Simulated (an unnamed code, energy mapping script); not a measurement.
**NaNiO2 in the alpha-NaFeO2 structure: energy mapping under r²SCAN0**

How strongly do the moments of NaNiO2 in the alpha-NaFeO2 structure couple under r²SCAN0? The plan is to run several orders and fit a Heisenberg model.

Method: r²SCAN0; plane waves, collinear spin, no spin–orbit coupling, in the unnamed code.

**1. The starting structure**

It takes space group R-3m (No. 166, trigonal). Conventional cell: a = 2.980 Å, b = 2.980 Å, c = 15.685 Å, α = 90.00°, β = 90.00°, γ = 120.00°. Na has 6 O at 2.34 Å nearest. Ni has 6 O at 2.01 Å nearest. Nearest to O lie 3 Ni at 2.01 Å and 3 Na at 2.34 Å. alpha-NaFeO2 prototype, lattice guessed from radii. Farther neighbours and most contacts between anions are not listed.

This cell was built for the study (alpha-NaFeO2 prototype, lattice guessed from radii), not taken from an experiment; the compound need not form in this structure.

The cell was relaxed beforehand in the unnamed code under PBE with U = 4.8 eV on Ni d, ortho-atomic projectors, D3(BJ) dispersion, from parallel moments.

Exact exchange localises the open shell without a U to choose, and it is dear.

**2. Order 1: parallel, cell A of 8 atoms**

The parallel order is the zero of energy for this cell and mesh.

Contents of input.yaml:

```yaml
crystal:
  lattice:
    - [-1.489964915, 2.580694934, 0.0]
    - [-4.469894745, -2.580694934, 0.0]
    - [1.489964915, 0.860231645, 5.228260566]
  atoms:
    - { symbol: Na, position: [0.5, 0.5, 0.0] }
    - { symbol: Na, position: [0.0, 0.0, 0.0] }
    - { symbol: Ni, position: [0.5, 0.0, 0.5], spin: 2.0 }
    - { symbol: Ni, position: [0.0, 0.5, 0.5], spin: 2.0 }
    - { symbol: O, position: [0.5, 0.732318707, 0.696956121] }
    - { symbol: O, position: [0.0, 0.232318707, 0.696956121] }
    - { symbol: O, position: [0.5, 0.267681293, 0.303043879] }
    - { symbol: O, position: [0.0, 0.767681293, 0.303043879] }
magnetization:
  spin_polarized: true
kpoints:
  mp_grid: { grid: [7, 4, 4] }
hamiltonian:
  xc: r2scan0
scf:
  occupations: { method: fermi_dirac, width: 0.05 }
output:
  eigenvalues: true
```

Started as:

```console
$ dft run input.yaml --threads 4 --pin off --max-ram 8192MiB --backend cpu --events-out ev --progress --plain --runs-dir out
```

Numbers of over 12 decimals in the logs are rounded to 6 here.

The program printed:

```text
Engine: dft, aarch64-unknown-linux-gnu
Pseudopotentials: kind: paw
Pseudopotential: Na, paw, valence charge 9, recommended cutoff 500 eV (meta_gga), Na.paw
Pseudopotential: Ni, paw, valence charge 18, recommended cutoff 500 eV (meta_gga), Ni.paw
Pseudopotential: O, paw, valence charge 6, recommended cutoff 500 eV (meta_gga), O.paw
Functional definition: r2SCAN0
  parameter a = 0.25
  parameter k0 = 0.174
  parameter k1 = 0.065
  parameter a1 = 4.9479
  exchange = (1 - a)*r2scan_x(k0 = k0, k1 = k1, a1 = a1) + a*exact_x
  correlation = r2scan_c
Crystal: 8 atoms, lattice volume = 80.414 Å³
Basis set: ecut = 500 eV, 2057 PW (Γ), exchange–correlation on 96×160×180 points (64 copies of the dense FFT grid, shifted against one another)
Bands: 50, of which v1, the nominal top of the filled ones, is band 39 counted from 1 (38 counted from 0)
Symmetry: 8 space group operations
Space group: R-3m (ITA 166), of the structure as read, at distance tolerance 4.3e-5 Å
Magnetic group: BNS 166.97 (UNI 1327), of the structure as read, at distance tolerance 4.3e-5 Å
k-points: 40 of 112
Non-local potential: Na, projectors of the file, l = 0: 3, l = 1: 2, l = 2: 1
Non-local potential: Ni, projectors of the file, l = 0: 3, l = 1: 2, l = 2: 3, l = 3: 1
Non-local potential: O, projectors of the file, l = 0: 2, l = 1: 2, l = 2: 1
PAW form: soft (Blöchl's): semilocal exchange-correlation on the pseudo side does not see the compensation charge
PAW frozen core: Na, regenerated for the run's functional, and the local potential with it (the file was generated under x = pbe(κ = 0.804, μ = 0.219515), c = pbe(β = 0.066725))
PAW frozen core: Ni, regenerated for the run's functional, and the local potential with it (the file was generated under x = pbe(κ = 0.804, μ = 0.219515), c = pbe(β = 0.066725))
PAW frozen core: O, regenerated for the run's functional, and the local potential with it (the file was generated under x = pbe(κ = 0.804, μ = 0.219515), c = pbe(β = 0.066725))
PAW one-centre angular grid: Na, 302 points (default); XC on 339 of its mesh's 2595 points in the sphere
PAW one-centre angular grid: Ni, 590 points (default); XC on 160 Gauss nodes
PAW one-centre angular grid: O, 302 points (default); XC on 160 Gauss nodes
Initial density: superposition of atomic densities (chi_scale 0.1, normalization cell, long waves kept (reshape's long-wave potential 0.11 eV rms))
Starting moments: Σ|m| = 4 μB on 2 of 8 sites
Initial wavefunctions: pseudopotential atomic-orbital guess
Functional: x = r2scan, c = r2scan; τ floored in thin density (d = 2e-4 eV/Å³), warm-up for x = 0.75 r2scan + 0.25 exact, c = r2scan; τ floored in thin density (d = 2e-4 eV/Å³)
iter 1 solved again at ethr=5.87e-2 eV; its pass at ethr=1.00e-1 eV (dr2=4.58e1 eV) is discarded
SCF iter   1: F=—  HF=-16946.512386 eV  |F-HF|=—  |Δ(HF+E_count)|=         —  Δρ=2.28e-1 (↑6.62e-2 ↓2.28e-1)  dr2=4.50e1  dr2_τ=1.47e-1  dr2_m=6.48e0  M=1.889 μB ∫|m|=1.924 μB  β_m=0.30  ethr=5.87e-2  ⟨swp⟩=2.0  Hψ=19382  notcnv=0
preconditioner: auto → Kerker (q_TF=auto, 2.714 Å⁻¹)  [metal: Δε(μ)=0.008 eV  Ē_g=18.350 eV  σ=0.050 eV  W_gap=0.04  n_scr=30 (ndim 8)  ℏωp=31.5 eV  f_vac=0.000  D(μ)=4.44/eV (n_scr^D=44)]
spin=Collinear: Kerker preconditioning applied to the charge; magnetization (m = ρ↑ − ρ↓) channel mixes plain (no charge-response kernel on spin).
iter 2 solved again at ethr=5.30e-3 eV; its pass at ethr=5.77e-2 eV (dr2=4.13e0 eV) is discarded
SCF iter   2: F=—  HF=-16942.075105 eV  |F-HF|=—  |Δ(HF+E_count)|=    4.44e0  Δρ=6.95e-2 (↑6.95e-2 ↓5.53e-2)  dr2=4.17e0  dr2_τ=1.75e-1  dr2_m=1.05e0  M=2.071 μB ∫|m|=2.172 μB  β_m=0.30  ethr=5.30e-3  ⟨swp⟩=2.6  Hψ=16815  notcnv=0  defer=1
SCF iter   3: F=—  HF=-16942.295843 eV  |F-HF|=—  |Δ(HF+E_count)|=   2.21e-1  Δρ=4.68e-2 (↑3.48e-2 ↓4.68e-2)  dr2=1.55e0  dr2_τ=3.17e-2  dr2_m=6.10e-1  M=2.000 μB ∫|m|=2.155 μB  β_m=0.30  ethr=5.30e-3  ⟨swp⟩=3.0  Hψ=8727  notcnv=0  defer=1
SCF iter   4: F=—  HF=-16942.661997 eV  |F-HF|=—  |Δ(HF+E_count)|=   3.66e-1  Δρ=2.00e-2 (↑2.00e-2 ↓1.99e-2)  dr2=2.71e-1  dr2_τ=4.81e-3  dr2_m=2.35e-1  M=2.000 μB ∫|m|=2.232 μB  β_m=1.00  ethr=1.99e-3  ⟨swp⟩=4.4  Hψ=11086  notcnv=0  defer=17
SCF iter   5: F=—  HF=-16942.642259 eV  |F-HF|=—  |Δ(HF+E_count)|=   1.97e-2  Δρ=1.38e-2 (↑9.93e-3 ↓1.38e-2)  dr2=5.43e-1  dr2_τ=1.67e-3  dr2_m=6.41e-3  M=2.000 μB ∫|m|=2.333 μB  β_m=1.00  ethr=3.47e-4  ⟨swp⟩=3.4  Hψ=10241  notcnv=0  defer=15
SCF iter   6: F=—  HF=-16942.598574 eV  |F-HF|=—  |Δ(HF+E_count)|=   4.37e-2  Δρ=1.23e-2 (↑1.17e-2 ↓1.23e-2)  dr2=2.66e-1  dr2_τ=4.36e-3  dr2_m=4.88e-4  M=2.000 μB ∫|m|=2.352 μB  β_m=0.30  ethr=3.47e-4  ⟨swp⟩=4.7  Hψ=10599  notcnv=0  defer=30
SCF iter   7: F=—  HF=-16942.655893 eV  |F-HF|=—  |Δ(HF+E_count)|=   5.73e-2  Δρ=8.92e-3 (↑8.21e-3 ↓8.92e-3)  dr2=1.50e-1  dr2_τ=6.84e-4  dr2_m=4.34e-4  M=2.000 μB ∫|m|=2.351 μB  β_m=0.30  ethr=3.41e-4  ⟨swp⟩=2.7  Hψ=8085  notcnv=0  defer=16
Mixer restart at iter 7: flushing history
spin-set hold released at iteration 7 (site moments contracting): the magnetisation degrees of freedom join the quasi-Newton model from the next iteration; the mixer history was flushed
[...]
SCF 1 converged in 19 iterations: F = -16942.697219 eV  dr2 = 7.72e-11
[...]
preconditioner: auto → none  [insulator: Δε(μ)=0.186 eV  Ē_g=21.078 eV  σ=0.050 eV  W_gap=0.53  n_scr=30 (ndim 8)  ℏωp=31.5 eV  f_vac=0.071  D(μ)=0.28/eV (n_scr^D=0)]
[...]
SCF 6 stopped early in 6 iterations: F = -16935.127814 eV  dr2 = 1.77e-4
hybrid outer 5: dexx = +6.667e-3 eV, tail = inf eV, Δε = 2.45e-1 eV (about 2.48e-1 eV left of the loop's levels)
Frozen-core exchange: fock
[...]
preconditioner: auto → none  [insulator: Δε(μ)=0.285 eV  Ē_g=21.095 eV  σ=0.050 eV  W_gap=0.62  n_scr=30 (ndim 8)  ℏωp=31.5 eV  f_vac=0.071  D(μ)=0.27/eV (n_scr^D=0)]
[...]
SCF iter  23: F=-16935.133470 eV  HF=-16935.133470 eV  |F-HF|=8.15e-8  |Δ(HF+E_count)|=   7.17e-6  Δρ=4.38e-5 (↑4.38e-5 ↓3.08e-5)  dr2=1.08e-6  dr2_τ=1.04e-8  dr2_m=8.17e-7  M=2.000 μB ∫|m|=3.831 μB  ethr=4.74e-12  ⟨swp⟩=5.0  Hψ=16897  notcnv=0  defer=5
SCF 7 stopped early in 23 iterations: F = -16935.133470 eV  dr2 = 1.08e-6
hybrid outer 6: dexx = +2.834e-2 eV, tail = inf eV, Δε = 4.74e-1 eV (about 7.58e0 eV left of the loop's levels)
Frozen-core exchange: fock
SCF iter   1: F=—  HF=-16935.133693 eV  |F-HF|=—  |Δ(HF+E_count)|=         —  Δρ=5.34e-5 (↑5.34e-5 ↓3.34e-5)  dr2=4.12e-6  dr2_τ=2.37e-8  dr2_m=2.15e-7  M=2.000 μB ∫|m|=3.831 μB  β_m=0.30  ethr=1.36e-7  ⟨swp⟩=2.8  Hψ=8513  notcnv=0
preconditioner: auto → none  [insulator: Δε(μ)=0.300 eV  Ē_g=21.090 eV  σ=0.050 eV  W_gap=0.54  n_scr=30 (ndim 8)  ℏωp=31.5 eV  f_vac=0.071  D(μ)=0.21/eV (n_scr^D=0)]
iter 2 solved again at ethr=3.71e-10 eV; its pass at ethr=4.50e-9 eV (dr2=2.90e-7 eV) is discarded
SCF iter   2: F=—  HF=-16935.133693 eV  |F-HF|=—  |Δ(HF+E_count)|=   2.08e-7  Δρ=2.27e-5 (↑2.27e-5 ↓1.41e-5)  dr2=7.61e-7  dr2_τ=1.96e-8  dr2_m=1.48e-7  M=2.000 μB ∫|m|=3.831 μB  β_m=0.29  ethr=3.71e-10  ⟨swp⟩=2.1  Hψ=16647  notcnv=0  defer=3
SCF iter   3: F=—  HF=-16935.133693 eV  |F-HF|=—  |Δ(HF+E_count)|=   2.61e-7  Δρ=1.92e-5 (↑1.92e-5 ↓1.01e-5)  dr2=4.53e-7  dr2_τ=5.11e-9  dr2_m=1.29e-7  M=2.000 μB ∫|m|=3.831 μB  β_m=0.65  ethr=3.69e-10  ⟨swp⟩=3.0  Hψ=7693  notcnv=0  defer=3
SCF iter   4: F=—  HF=-16935.133695 eV  |F-HF|=—  |Δ(HF+E_count)|=   1.47e-6  Δρ=1.49e-5 (↑1.49e-5 ↓8.49e-6)  dr2=2.77e-7  dr2_τ=1.66e-9  dr2_m=7.52e-8  M=2.000 μB ∫|m|=3.831 μB  β_m=0.82  ethr=5.15e-11  ⟨swp⟩=4.2  Hψ=11807  notcnv=0  defer=3
SCF iter   5: F=—  HF=-16935.133697 eV  |F-HF|=—  |Δ(HF+E_count)|=   1.92e-6  Δρ=8.32e-6 (↑8.32e-6 ↓5.43e-6)  dr2=6.68e-8  dr2_τ=1.03e-9  dr2_m=2.22e-8  M=2.000 μB ∫|m|=3.831 μB  β_m=0.91  ethr=5.12e-11  ⟨swp⟩=4.8  Hψ=13420  notcnv=0  defer=3
SCF iter   6: F=-16935.133697 eV  HF=-16935.133697 eV  |F-HF|=1.67e-10  |Δ(HF+E_count)|=   4.23e-7  Δρ=3.47e-6 (↑3.47e-6 ↓3.46e-6)  dr2=1.79e-8  dr2_τ=2.17e-10  dr2_m=6.08e-9  M=2.000 μB ∫|m|=3.831 μB  ethr=2.51e-11  ⟨swp⟩=5.0  Hψ=13411  notcnv=0  defer=3
SCF 8 converged in 6 iterations: F = -16935.133697 eV  dr2 = 1.79e-8
hybrid outer 7: dexx = +2.606e-5 eV, tail = inf eV, magnetization grown 1.0193 times (not accepted), Δε = 8.66e-3 eV (about 2.05e-3 eV left of the loop's levels)
Frozen-core exchange: fock
SCF iter   1: F=—  HF=-16935.133697 eV  |F-HF|=—  |Δ(HF+E_count)|=         —  Δρ=5.55e-6 (↑5.55e-6 ↓5.16e-6)  dr2=1.45e-8  dr2_τ=4.57e-10  dr2_m=1.54e-8  M=2.000 μB ∫|m|=3.831 μB  β_m=0.30  ethr=6.65e-10  ⟨swp⟩=4.4  Hψ=8474  notcnv=0
preconditioner: auto → none  [insulator: Δε(μ)=0.296 eV  Ē_g=21.090 eV  σ=0.050 eV  W_gap=0.54  n_scr=30 (ndim 8)  ℏωp=31.5 eV  f_vac=0.071  D(μ)=0.21/eV (n_scr^D=0)]
SCF iter   2: F=-16935.133697 eV  HF=-16935.133697 eV  |F-HF|=7.29e-9  |Δ(HF+E_count)|=   1.20e-8  Δρ=4.35e-6 (↑4.15e-6 ↓4.35e-6)  dr2=7.23e-9  dr2_τ=2.72e-10  dr2_m=1.03e-8  M=2.000 μB ∫|m|=3.831 μB  ethr=1.42e-11  ⟨swp⟩=4.0  Hψ=9297  notcnv=0  defer=3
SCF 9 converged in 2 iterations: F = -16935.133697 eV  dr2 = 7.23e-9
hybrid outer 8: dexx = +1.033e-8 eV, tail = 1.65e-7 eV, Δε = 1.69e-4 eV (about 7.62e-4 eV left of the loop's levels)
this state was not tested for a lower state beside it, because the functional holds exact exchange (a hybrid, or Hartree-Fock), whose exchange loop this test does not read (fock_operator); the stability check (scf.self_checks: high) cannot read this state: a pseudopotential is PAW: the check reads norm-conserving sets alone
hybrid SCF converged: 8 outer / 62 inner (+19 warm-up), last move |dexx| = 1.03e-8 eV, tail = 1.65e-7 eV
Magnetization: 2.0000 μB (40.0000 up, 38.0000 down)
Absolute magnetization: 3.8380 μB (∫|ρ↑−ρ↓|, with the PAW one-centre terms)
Spin contamination: 0.6604 ħ² per cell (⟨S²⟩ above its minimum at these occupations)
Per-site moments (μB) at R_I (Å): [(0.00508955, 0.964782), (0.00508955, 0.964782), (1.353302, 0.827096), (1.353302, 0.827096), (-0.200300, 0.827096), (-0.200300, 0.827096), (-0.200300, 0.827096), (-0.200300, 0.827096)]
Free energy (F): -16935.133697 eV
Frozen-core exchange: fock
Harris-Foulkes:  -16935.133697 eV  (|F-HF|=7.29e-9)
Internal energy: -16935.132005 eV  (E = F + TS)
E sigma→0 (E₀):  -16935.132851 eV
Entropy (-TS):   -0.001692 eV (-0.212 meV/atom)
Fermi energy:    8.176794 eV
--- Per-component energies (eV) ---
  E_band       = -1519.617525
  E_kinetic    = 1495.404947
  E_local      = -12514.936435  (includes V_loc(G=0)·N_el)
  E_nonlocal   = 1701.031214
  E_hartree    = 5050.298262
  E_xc         = -404.668510
  E_vxc        = -579.840698  (∫ρ·V_xc dr)
  E_exx        = -389.117128  (= α·E_x^exact, valence–valence)
  E_paw        = -4179.084672  (= ΣΔE_a)
  E_vpaw       = -978.718909  (= ΣTr[D̂ρ^β])
  E_aug_tail   = 0.004426  (compensation charges beyond the density's cutoff)
  E_vtau       = 35.079996  (kinetic-family band-sum trace: ∫τ·v_τ [+ j·A + Jᵃ·Aᵃ] dr)
  E_ewald      = -7692.912555
  E_core_change = -1.151555  (= ΣΔE_core)
  E_smearing   = -0.001692  (= −TS)
  E_closure    = -0.000000  (closes the sum)
  Σ components = -16935.133697   (vs F -16935.133697, Δ=0.00e0)
--- Band table (eV; the first three rows and the last of 80) ---
  k-point 0 ↑: bands = [... 35 lower, 5.6728, 6.6372, 6.7778, 7.1915, 9.5287, 9.5671, 9.6217, 14.1935, ... 7 higher]
  k-point 1 ↑: bands = [... 35 lower, 5.3026, 6.5957, 6.7381, 7.0477, 9.5570, 9.5648, 9.6524, 14.9413, ... 7 higher]
  k-point 2 ↑: bands = [... 35 lower, 5.1300, 6.5552, 6.7011, 6.9057, 9.5470, 9.5995, 9.6815, 16.3973, ... 7 higher]
  k-point 39 ↓: bands = [... 35 lower, 5.0886, 5.3891, 5.3891, 13.5146, 13.5146, 13.5692, 13.5692, 17.9813, ... 7 higher]
```

Wall time 6 min (4 threads of Arm Neoverse V2, shared host); peak memory 4.3 GiB; 23 min of CPU time.

Spin moment in the sphere by atom:

| atom | spin moment in the sphere (μB) |
| --- | --- |
| Na1 | 0.01 |
| Na2 | 0.01 |
| Ni3 | 1.35 |
| Ni4 | 1.35 |
| O5 | -0.20 |
| O6 | -0.20 |
| O7 | -0.20 |
| O8 | -0.20 |

The run ends ferromagnetic.

(Part 1 of 2 ends here.)

[Logs and program files are shortened in this print: banners, set-up blocks, solver, clock and traceback lines can be left out without a mark of their own.]

[Logs are printed without paths, hosts, clocks, repeated set-up lines and the standing remarks that a program may print on its own settings, such as how far it seeks lower states.]

[Hosts, paths, dates, database ids (printed as entryN), source tags and the programs' standing remarks are cut or masked in the printed files.]

[Where a cell is said to come from a database of computed structures, the database is the Materials Project.]
